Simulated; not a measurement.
```
! title: MgGaSi: relaxing a made-up structure
! method: DFT, PBE, plane-wave PAW, files of the set soft_1, scalar-relativistic, no spin, cell and ions relaxed at zero pressure; PAW set soft_1 (and 1 further level or step)
! program: unnamed code
! settings of one run: cutoff 420 eV, 8×8×7 k-mesh, Fermi-Dirac occupations, smearing width 0.05 eV, PAW set soft 1
! cost: 2 runs, 13 s in all on 4 threads of Arm Neoverse V2, shared host (the runs of this entry)
! notes: Bands cross the Fermi level, so it is a metal or semimetal at this level. The electron count is odd, which forces that without spin polarisation or a larger cell.
! space group, relaxed: P-6m2
! conventional cell: a = 4.120, b = 4.120, c = 4.006 Å; α = 90.0°, β = 90.0°, γ = 120.0°
! volume per atom: 19.63 Å³ (guess 16.51)
CELL_PARAMETERS angstrom
4.11975 0.00000 0.00000
-2.05988 3.56781 0.00000
0.00000 0.00000 4.00586
ATOMIC_POSITIONS crystal
Ga 0.33333 0.66667 0.50000
Si 0.66667 0.33333 0.50000
Mg 0.00000 0.00000 0.00000
```

[Logs are printed without paths, hosts, clocks, repeated set-up lines and the standing remarks that a program may print on its own settings, such as how far it seeks lower states.]

[Hosts, paths, dates, database ids (printed as entryN), source tags and the programs' standing remarks are cut or masked in the printed files.]
